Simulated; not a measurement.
# Thickness series of a Ag/LiH/VN junction, part 4 of 6

Aim: the conductance of Ag/LiH/VN junctions as the barrier thickens. The lower electrode is Ag fcc(111), the upper one VN rock salt(111); the barrier is LiH rock salt(111) (Li and H faces). In the first transport cell, after relaxation, the nearest pair of electrode and barrier is Ag–Li at 2.56 Å, along the normal, at the lower face and V–H at 2.00 Å, at a slant, at the upper one. All share a net of side 2.835 Å, which strains the lower electrode by -3.4 %, the upper one by -2.7 % and the barrier by +0.0 %, against typed lattice constants near PBE's. The first steps treat the bulk electrodes alone.

PBE DFT, plane waves, PAW files (the session's first sound run).

So far, transmission at the Fermi level (a spin, zone mean): step 5 (the open system: T(E)) 0.0128. Also channels of the lower lead: step 5 0.787.

### 6. Conductance, atomic planes in the barrier 4, gap between the electrodes 7.28 Å

Level of this step: PBE DFT, plane waves, PAW files; ballistic transmission by layer matching between semi-infinite leads.

System of this step: Ag/LiH/VN. The cell holds 27 atoms: 8 Ag, 2 Li, 2 H, 8 V and 7 N. Its edges and angles: a = 2.835 Å, b = 2.835 Å, c = 55.498 Å, α = 90.0°, β = 90.0°, γ = 120.0°. Regions: left electrode, 8 atoms (8 Ag); barrier, 4 atoms (2 Li and 2 H); right electrode, 15 atoms (8 V and 7 N). Vacuum lies along c.

The conductance needs T(E) within ten thermal energies of the Fermi level, on steps under 1.5 kT, and a finer mesh (36×36), since the current can rest on few wavevectors.

input.yaml reads:

```yaml
crystal:
  lattice:
    - [2.835, 0.0, 0.0]
    - [-1.4175, 2.4551820197, 0.0]
    - [0.0, 0.0, 55.4980324028]
  atoms:
    - { symbol: Ag, position: [0.66666667, 0.33333333, 0.1261305977] }
    - { symbol: Ag, position: [0.0, 0.0, 0.1704610782] }
    - { symbol: Ag, position: [0.33333333, 0.66666667, 0.2147915587] }
    - { symbol: Ag, position: [0.66666667, 0.33333333, 0.2591220392] }
    - { symbol: Ag, position: [0.0, 0.0, 0.3034525197] }
    - { symbol: Ag, position: [0.33333333, 0.66666667, 0.3477830002] }
    - { symbol: Ag, position: [0.66666667, 0.33333333, 0.3921134807] }
    - { symbol: Ag, position: [0.0, 0.0, 0.4370747375] }
    - { symbol: Li, position: [0.0, 0.0, 0.4832418751] }
    - { symbol: H, position: [0.33333333, 0.66666667, 0.5024555214] }
    - { symbol: Li, position: [0.66666667, 0.33333333, 0.5249706587] }
    - { symbol: H, position: [0.0, 0.0, 0.5477291115] }
    - { symbol: V, position: [0.33333333, 0.66666667, 0.5683082071] }
    - { symbol: "N", position: [0.66666667, 0.33333333, 0.5878054175] }
    - { symbol: V, position: [0.0, 0.0, 0.6098103394] }
    - { symbol: "N", position: [0.33333333, 0.66666667, 0.6318152613] }
    - { symbol: V, position: [0.66666667, 0.33333333, 0.6538201832] }
    - { symbol: "N", position: [0.0, 0.0, 0.6758251051] }
    - { symbol: V, position: [0.33333333, 0.66666667, 0.697830027] }
    - { symbol: "N", position: [0.66666667, 0.33333333, 0.7198349489] }
    - { symbol: V, position: [0.0, 0.0, 0.7418398708] }
    - { symbol: "N", position: [0.33333333, 0.66666667, 0.7638447928] }
    - { symbol: V, position: [0.66666667, 0.33333333, 0.7858497147] }
    - { symbol: "N", position: [0.0, 0.0, 0.8078546366] }
    - { symbol: V, position: [0.33333333, 0.66666667, 0.8298595585] }
    - { symbol: "N", position: [0.66666667, 0.33333333, 0.8518644804] }
    - { symbol: V, position: [0.0, 0.0, 0.8738694023] }
kpoints:
  mp_grid: { grid: [12, 12, 1] }
scf:
  occupations: { method: fermi_dirac, width: 0.1 }
  max_iter: 150
hamiltonian:
  xc: pbe
output:
  transmission:
    kmesh: [36, 36]
    e_range: [-0.26, 0.27]
    de: 0.0375
    leads: [[3, 4], [19, 21]]
```

Run with:

```sh
> dft run input.yaml --threads 4 --pin off --max-ram 10240MiB --backend cpu --events-out ev --progress --plain --runs-dir out
```

Numbers of over 12 decimals in the logs are rounded to 6 here.

Output:

```text
[...]
Crystal: 27 atoms, lattice volume = 386.291 Å³
Basis set: ecut = 420 eV, 7601 PW (Γ)
Bands: 180, of which v1, the nominal top of the filled ones, is band 150 counted from 1 (149 counted from 0)
Symmetry: 6 space group operations
[...]
k-points: 19 of 144 (time reversal used)
[...]
SCF iter   1: F=—  HF=-87166.501417 eV  |F-HF|=—  |Δ(HF+E_count)|=         —  Δρ=1.77e-2  dr2=3.09e1  ethr=1.77e-3  ⟨swp⟩=7.0  Hψ=12672  notcnv=0
[...]
SCF iter   9: F=-87166.337571 eV  HF=-87166.337571 eV  |F-HF|=1.39e-8  |Δ(HF+E_count)|=   2.86e-8  Δρ=1.52e-6  dr2=2.72e-8  ethr=3.34e-11  ⟨swp⟩=7.9  Hψ=9028  notcnv=0
SCF 1 converged in 9 iterations: F = -87166.337571 eV  dr2 = 2.72e-8
[...]
transmission: 488 of 4826 steps passed
transmission: 966 of 4826 steps passed
[...]
transmission: 4826 of 4826 steps passed
SCF converged after 9 iterations
Free energy (F): -87166.337571 eV
[...]
Internal energy: -87165.797089 eV  (E = F + TS)
E sigma→0 (E₀):  -87166.067330 eV
Entropy (-TS):   -0.540481 eV (-20.018 meV/atom)
Fermi energy:    11.867998 eV
[...]
--- Band table (eV; the first three rows and the last of 19) ---
  k-point 0: bands = [... 146 lower, 10.5178, 10.5376, 10.7624, 10.7624, 11.0609, 11.0609, 11.1431, 11.3088, ... 26 higher]
  k-point 1: bands = [... 146 lower, 10.6450, 10.7291, 10.8644, 10.9993, 11.0166, 11.2045, 11.2325, 11.3646, ... 26 higher]
  k-point 2: bands = [... 146 lower, 10.7732, 10.8843, 10.9978, 11.1248, 11.1600, 11.4351, 11.4817, 11.6566, ... 26 higher]
  k-point 18: bands = [... 146 lower, 12.3451, 12.3983, 12.4531, 12.4641, 12.5085, 12.6083, 12.6253, 12.6785, ... 26 higher]
--- Transmission ---
  basis      : 61 plane waves across, 38 finite elements along
  points     : 127, standing for a mesh of 36 x 36
  filling    : by the input's occupations and mesh, since the crystals that have channels conduct as metals do. If one of these is a semiconductor, that mesh has misplaced its level
[...]
filled         : 49.6 meV under the level at which it is neutral
    channels       : 7.615741e-1 a spin
    conductance    : 8.4573e14 S/m² at 300 K; may be off by some 0.0 % by where its bands' edges are placed, 3.3 % from the k-mesh, 0.5 % from the distance to neutral
    slowest decay  : 0.0184 /Å at (0.0556, 0.0556)
[...]
filled         : 14.0 meV under the level at which it is neutral
    channels       : 1.756173e0 a spin
[...]
junction   : crystal 0 to crystal 1, 14.91 to 38.63 Å
    transmission   : 7.484495e-2 a spin
    conductance    : 8.5038e13 S/m² at 300 K (9.7090e13 on every other point, 8.6791e13 on every other energy)
    error estimate : 2.1 % from the energy spacing and 0.2 % from band edges of the leads and from resonances (wavevectors taken as independent; lower de), 9.9 % from the k-mesh, 14.7 % from the steps of its leads' Hamiltonians or their offsets (lay more layers), 5.5 % from the distance to neutral
    resistance     : 1.0907e-2 Ω µm² beyond half of each lead's own
```

Elapsed: 4.3 min, on 4 threads of Arm Neoverse N1, shared host; peak memory 2.1 GiB; 15 min of CPU time.

This step gave:

```
free energy                                         : -87166.3376 eV
Fermi energy                                        : 11.87 eV
transmission at the Fermi level (a spin, zone mean) : 0.07484
channels of the lower lead                          : 0.7616
channels of the upper lead                          : 1.756
potential step in the lower lead                    : 10.8 meV
ballistic conductance of the lower lead             : 8.46e14 S/m²
potential step in the upper lead                    : 10.7 meV
ballistic conductance of the upper lead             : 1.91e15 S/m²
junction conductance                                : 8.50e13 S/m²
error estimates by source, in the log's order       : 2.1, 0.2, 9.9, 14.7, 5.5 %
resistance-area product beyond the leads            : 0.01091 Ω um²
```

One spin. Transmission, zone mean against energy, zero at the Fermi level:

| energy (eV) | transmission, zone mean |
| --- | --- |
| -0.260 | 0.141 |
| -0.223 | 0.132 |
| -0.185 | 0.120 |
| -0.147 | 0.106 |
| -0.110 | 0.0984 |
| -0.072 | 0.0842 |
| -0.035 | 0.0777 |
| 0.003 | 0.0748 |
| 0.040 | 0.0722 |
| 0.077 | 0.0705 |
| 0.115 | 0.0634 |
| 0.152 | 0.0690 |
| 0.190 | 0.0807 |
| 0.228 | 0.0802 |
| 0.265 | 0.0824 |

One spin. The open channels, zone mean by energy, zero at the Fermi level:

```csv
energy (eV),lower lead,upper lead
-0.260,0.718,1.53
-0.223,0.766,1.56
-0.185,0.766,1.57
-0.147,0.762,1.58
-0.110,0.762,1.62
-0.072,0.762,1.67
-0.035,0.762,1.70
0.003,0.762,1.76
0.040,0.762,1.75
0.077,0.752,1.71
0.115,0.752,1.50
0.152,0.752,1.54
0.190,0.762,1.56
0.228,0.757,1.58
0.265,0.757,1.57
```

Transmission over k1 and k2. At 0.0025 eV from the Fermi level.

Values, 12 rows by 16 columns, each cell a mean:
```
0.134 0.220 0.208 0.032 0.008 0.030 0.151 0.204 0.151 0.064 0.000 0.000 0.000 0.000 0.000 0.002
0.260 0.178 0.115 0.046 0.046 0.018 0.052 0.077 0.145 0.190 0.165 0.013 0.000 0.000 0.000 0.000
0.042 0.017 0.050 0.069 0.083 0.202 0.195 0.094 0.048 0.060 0.019 0.042 0.000 0.000 0.000 0.000
0.092 0.011 0.023 0.169 0.081 0.050 0.054 0.050 0.054 0.143 0.087 0.009 0.017 0.079 0.000 0.000
0.227 0.072 0.051 0.207 0.089 0.041 0.019 0.011 0.023 0.055 0.175 0.108 0.045 0.142 0.143 0.007
0.117 0.201 0.088 0.065 0.068 0.039 0.011 0.000 0.000 0.012 0.041 0.071 0.065 0.080 0.208 0.111
0.068 0.174 0.165 0.056 0.089 0.085 0.038 0.008 0.000 0.001 0.027 0.055 0.100 0.081 0.109 0.210
0.122 0.018 0.178 0.044 0.038 0.159 0.170 0.049 0.027 0.025 0.034 0.057 0.261 0.073 0.022 0.109
0.039 0.000 0.000 0.040 0.006 0.015 0.087 0.089 0.053 0.085 0.078 0.071 0.089 0.082 0.016 0.006
0.089 0.000 0.000 0.000 0.011 0.105 0.079 0.068 0.055 0.137 0.198 0.112 0.077 0.057 0.051 0.079
0.097 0.000 0.000 0.000 0.000 0.018 0.158 0.208 0.162 0.069 0.021 0.011 0.033 0.084 0.189 0.229
0.042 0.055 0.092 0.052 0.011 0.097 0.073 0.075 0.129 0.205 0.168 0.056 0.016 0.199 0.229 0.127
```
Columns: k1 (b1) from -0.5 to 0.472; rows upwards: k2 (b2) from -0.5 to 0.472.

G = 8.5e13 S/m² (1/G = 0.0118 Ω µm²). The largest error estimate is 15 %, from the leads' potential steps. In the worse lead the potential repeats within 11 meV, which the program lets pass, though it still puts 15 % of error on the junction's conductance through them. By hand, Landauer's formula with T at one energy: G = (e²/h) ΣT / A = 3.874e-5 S × 0.150 / 6.960 Å² = 8.3e13 S/m², with T summed over both spins. The printed value averages T over the Fermi window and is 1.0 times this.

### 7. Conductance, atomic planes in the barrier 6, gap between the electrodes 9.62 Å

System of this step: Ag/LiH/VN. The cell holds 29 atoms: 8 Ag, 3 Li, 3 H, 8 V and 7 N. Its edges and angles: a = 2.835 Å, b = 2.835 Å, c = 57.831 Å, α = 90.0°, β = 90.0°, γ = 120.0°. Regions: left electrode, 8 atoms (8 Ag); barrier, 6 atoms (3 Li and 3 H); right electrode, 15 atoms (8 V and 7 N). Vacuum lies along c.

Barrier layers are added or taken out in the middle, and the relaxed faces stay.

input.yaml reads:

```yaml
crystal:
  lattice:
    - [2.835, 0.0, 0.0]
    - [-1.4175, 2.4551820197, 0.0]
    - [0.0, 0.0, 57.8307978372]
  atoms:
    - { symbol: Ag, position: [0.66666667, 0.33333333, 0.1210427707] }
    - { symbol: Ag, position: [0.0, 0.0, 0.1635850584] }
    - { symbol: Ag, position: [0.33333333, 0.66666667, 0.2061273462] }
    - { symbol: Ag, position: [0.66666667, 0.33333333, 0.2486696339] }
    - { symbol: Ag, position: [0.0, 0.0, 0.2912119217] }
    - { symbol: Ag, position: [0.33333333, 0.66666667, 0.3337542094] }
    - { symbol: Ag, position: [0.66666667, 0.33333333, 0.3762964972] }
    - { symbol: Ag, position: [0.0, 0.0, 0.4194441171] }
    - { symbol: Li, position: [0.0, 0.0, 0.4637489754] }
    - { symbol: H, position: [0.33333333, 0.66666667, 0.482187586] }
    - { symbol: Li, position: [0.66666667, 0.33333333, 0.5037945129] }
    - { symbol: H, position: [0.0, 0.0, 0.5225139084] }
    - { symbol: Li, position: [0.33333333, 0.66666667, 0.5432764572] }
    - { symbol: H, position: [0.66666667, 0.33333333, 0.5659727107] }
    - { symbol: V, position: [0.0, 0.0, 0.5857216914] }
    - { symbol: "N", position: [0.33333333, 0.66666667, 0.6044324279] }
    - { symbol: V, position: [0.66666667, 0.33333333, 0.6255497203] }
    - { symbol: "N", position: [0.0, 0.0, 0.6466670127] }
    - { symbol: V, position: [0.33333333, 0.66666667, 0.6677843051] }
    - { symbol: "N", position: [0.66666667, 0.33333333, 0.6889015976] }
    - { symbol: V, position: [0.0, 0.0, 0.71001889] }
    - { symbol: "N", position: [0.33333333, 0.66666667, 0.7311361824] }
    - { symbol: V, position: [0.66666667, 0.33333333, 0.7522534748] }
    - { symbol: "N", position: [0.0, 0.0, 0.7733707672] }
    - { symbol: V, position: [0.33333333, 0.66666667, 0.7944880597] }
    - { symbol: "N", position: [0.66666667, 0.33333333, 0.8156053521] }
    - { symbol: V, position: [0.0, 0.0, 0.8367226445] }
    - { symbol: "N", position: [0.33333333, 0.66666667, 0.8578399369] }
    - { symbol: V, position: [0.66666667, 0.33333333, 0.8789572293] }
kpoints:
  mp_grid: { grid: [12, 12, 1] }
scf:
  occupations: { method: fermi_dirac, width: 0.1 }
  max_iter: 150
hamiltonian:
  xc: pbe
output:
  transmission:
    kmesh: [36, 36]
    e_range: [-0.26, 0.27]
    de: 0.0375
    leads: [[3, 4], [21, 23]]
```

Output:

```text
[...]
Crystal: 29 atoms, lattice volume = 402.528 Å³
Basis set: ecut = 420 eV, 7921 PW (Γ)
Bands: 182, of which v1, the nominal top of the filled ones, is band 152 counted from 1 (151 counted from 0)
Symmetry: 6 space group operations
[...]
k-points: 19 of 144 (time reversal used)
[...]
SCF iter   1: F=—  HF=-87387.911881 eV  |F-HF|=—  |Δ(HF+E_count)|=         —  Δρ=1.79e-2  dr2=4.65e1  ethr=1.77e-3  ⟨swp⟩=7.1  Hψ=12900  notcnv=0
[...]
SCF iter   9: F=-87387.707221 eV  HF=-87387.707221 eV  |F-HF|=3.53e-8  |Δ(HF+E_count)|=   2.22e-8  Δρ=1.72e-6  dr2=5.04e-8  ethr=3.30e-11  ⟨swp⟩=7.6  Hψ=11605  notcnv=0
SCF 1 converged in 9 iterations: F = -87387.707221 eV  dr2 = 5.04e-8
[...]
transmission: 524 of 5207 steps passed
transmission: 1049 of 5207 steps passed
[...]
transmission: 5207 of 5207 steps passed
SCF converged after 9 iterations
Free energy (F): -87387.707221 eV
[...]
Internal energy: -87387.163560 eV  (E = F + TS)
E sigma→0 (E₀):  -87387.435390 eV
Entropy (-TS):   -0.543661 eV (-18.747 meV/atom)
Fermi energy:    11.529051 eV
[...]
--- Band table (eV; the first three rows and the last of 19) ---
  k-point 0: bands = [... 148 lower, 10.1793, 10.1878, 10.4240, 10.4240, 10.7223, 10.7223, 10.8038, 10.9698, ... 26 higher]
  k-point 1: bands = [... 148 lower, 10.3065, 10.3910, 10.5261, 10.6614, 10.6674, 10.8659, 10.8925, 11.0254, ... 26 higher]
  k-point 2: bands = [... 148 lower, 10.4441, 10.5268, 10.6593, 10.7854, 10.8217, 11.0966, 11.1432, 11.3179, ... 26 higher]
  k-point 18: bands = [... 148 lower, 12.0088, 12.0600, 12.1147, 12.1250, 12.1695, 12.2708, 12.2865, 12.3402, ... 26 higher]
--- Transmission ---
  basis      : 61 plane waves across, 41 finite elements along
  points     : 127, standing for a mesh of 36 x 36
[...]
filled         : 50.1 meV under the level at which it is neutral
    channels       : 7.615741e-1 a spin
[...]
slowest decay  : 0.0181 /Å at (0.0556, 0.0556)
[...]
filled         : 13.8 meV under the level at which it is neutral
    channels       : 1.756173e0 a spin
[...]
junction   : crystal 0 to crystal 1, 14.91 to 40.96 Å
    transmission   : 2.739386e-2 a spin
[...]
resistance     : 3.0591e-2 Ω µm² beyond half of each lead's own
```

Elapsed: 4.7 min, on 4 threads; peak memory 2.2 GiB; 17 min of CPU time.

Numbers from this step:

* free energy: -87387.7072 eV
* Fermi energy: 11.53 eV
* transmission at the Fermi level (a spin, zone mean): 0.02739
* potential step in the lower lead: 10.9 meV
* potential step in the upper lead: 10.9 meV
* junction conductance: 3.18e13 S/m²
* error estimates by source, in the log's order: 1.7, 0.2, 11.1, 15.4, 9.7 %
* resistance-area product beyond the leads: 0.03059 Ω um²

One spin. Transmission, zone mean against energy, zero at the Fermi level:

| energy (eV) | transmission, zone mean |
| --- | --- |
| -0.260 | 0.0717 |
| -0.223 | 0.0877 |
| -0.185 | 0.0752 |
| -0.147 | 0.0538 |
| -0.110 | 0.0431 |
| -0.072 | 0.0345 |
| -0.035 | 0.0289 |
| 0.003 | 0.0274 |
| 0.040 | 0.0256 |
| 0.077 | 0.0246 |
| 0.115 | 0.0223 |
| 0.152 | 0.0236 |
| 0.190 | 0.0275 |
| 0.228 | 0.0282 |
| 0.265 | 0.0300 |

One spin. Open channels, zone mean against energy, zero at the Fermi level:

(Unchanged from step 6.)

Transmission over k1 and k2. At 0.0025 eV from the Fermi level.

Ten even steps from '_' (0.000) to '@' (0.140), each cell a mean:
```
==++%%@@%%++++____________--++##@@%%**++--______________________________
@@@@@@%%**==::______________..::==**%%%%@@##..__________________________
%%##**++==--..__________________..::==++**##%%==________________________
##==::........__........__........__........::====::____________________
::__________....____..::**==**....____....________::____________________
____________....______............______......__________________________
**____________::--::____________________....==____________==::__________
##==__________::##....____________________..====..__________**++________
@@##==..____..::**....________________________..**::....____--++@@==____
**@@##==::__......::____________________________..::......__::==##@@++..
::++@@##==::________________________________________________..--**%%%%==
==::##@@##==..__....__..______________________________..__..__..--++%%%%
@@__..%%@@++::__......::::..________________________..::--....____::++%%
%%______==##++________..++--..______________________....##::________..**
##__________==::__________..**....____________________::**::____________
::____________::____________......______........______........__________
______________________________......____....++--++::______....__________
**____________________==::......______......::::::........__________....
##______________________::**++==----::..__....________....__..::--====**
@@__________________________++@@%%##**++--..________________::==**##%%@@
**____________________________..++##%%%%##++--..____________==++##@@@@##
::::--++**======______======**++==----++##@@%%##====______==**##@@@@**--
```
Columns: k1 (b1) from -0.5 to 0.472; rows upwards: k2 (b2) from -0.5 to 0.472.

G = 3.2e13 S/m² (1/G = 0.0314 Ω µm²), 0.37 times the step before of this kind. The largest error estimate is 15 %, from the leads' potential steps. In the worse lead the potential repeats within 11 meV, which the program lets pass, though it still puts 15 % of error on the junction's conductance through them.

[end of part 4 of 6]

[Logs are printed without paths, hosts, clocks, repeated set-up lines and the standing remarks that a program may print on its own settings, such as how far it seeks lower states.]

[Hosts, paths, dates, database ids (printed as entryN), source tags and the programs' standing remarks are cut or masked in the printed files.]
